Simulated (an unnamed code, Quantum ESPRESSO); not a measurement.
Entries from a set of simulations; values are calculated unless marked as measured.

**Complex bands of KF, rock salt type, lattice constant set to 5.338 Å**

Symmetry: Fm-3m, No. 225, cubic system. Conventional cell: a = 5.338 Å, b = 5.338 Å, c = 5.338 Å, α = 90.00°, β = 90.00°, γ = 90.00°. Nearest to K lie 6 F at 2.67 Å. Nearest to F lie 6 K at 2.67 Å. Farther neighbours and most contacts between anions are not listed.

```xyz
4
Lattice="3.7745 0.0000 0.0000 0.0000 3.7745 0.0000 0.0000 0.0000 5.3380" Properties=species:S:1:pos:R:3 pbc="T T T"
K     0.0000    0.0000    0.0000
F     1.8873    1.8873    0.0000
K     1.8873    1.8873    2.6690
F     0.0000    0.0000    2.6690
```

```
method                                                               : plane-wave DFT, LDA, GBRV ultrasoft pseudopotentials (and 2 further levels or steps)
program                                                              : Quantum ESPRESSO 7.5 and the unnamed code
settings of one run                                                  : cutoff 40 Ry, fixed occupations, nbnd 20, SCF threshold 1.00e-9 Ry, gbrv-lda-1.5 potentials, 6×6×6 k-mesh, mpi ranks 2, pools 2, omp threads 1
notes                                                                : The structure was built from a prototype and need not be the compound’s stable phase. A semilocal gap is too small, often by a third to a half and by more in narrow-gap crystals, so real barriers decay faster.
gap on the SCF mesh                                                  : 5.81 eV
smallest κ at mid-gap among the four k points, at the zone centre    : 0.454 Å⁻¹
peak of the smallest κ in the stop band at the zone centre           : 0.456 Å⁻¹
peak of the smallest κ in the stop band at (1/2, 0)                  : 0.605 Å⁻¹
peak of the smallest κ in the stop band at (1/2, 1/2)                : 0.611 Å⁻¹
peak of the smallest κ in the stop band at (1/4, 0)                  : 0.513 Å⁻¹
energy of the peak at the zone centre, over the highest filled level : 2.70 eV
peak at the zone centre by unnamed                                   : 0.457 Å⁻¹
```

With a gap of 5.81 eV on the mesh, the smallest κ at mid-gap among the four k points, at the zone centre is 0.454 Å⁻¹ (LDA, GBRV ultrasoft). For a barrier with the Fermi level at mid-gap the slowest state found, at the zone centre, loses a factor of ten in probability every 2.5 Å or so.

Wall times in the study that this comes from, which may hold more runs than are used here (LDA, KF, 4 atoms), on shared hosts:

| program | run | k-mesh | cutoff | hardware | wall time |
| --- | --- | --- | --- | --- | --- |
| unnamed code | SCF and transmission | 6×6×6 | 420 eV | 2 threads of Intel Xeon Platinum 8375C at 2.90GHz (Ice Lake) | 15 s |

Each time is that of one step. Some steps read the files of earlier runs, which need not all be listed here.

[Logs are printed without paths, hosts, clocks, repeated set-up lines and the standing remarks that a program may print on its own settings, such as how far it seeks lower states.]

[Hosts, paths, dates, database ids (printed as entryN), source tags and the programs' standing remarks are cut or masked in the printed files.]

[Maps of the electrostatic potential energy from the unnamed code leave out the sawtooth potential of an applied field or a dipole correction, so their vacuum need not be flat; planar profiles and work functions include it.]
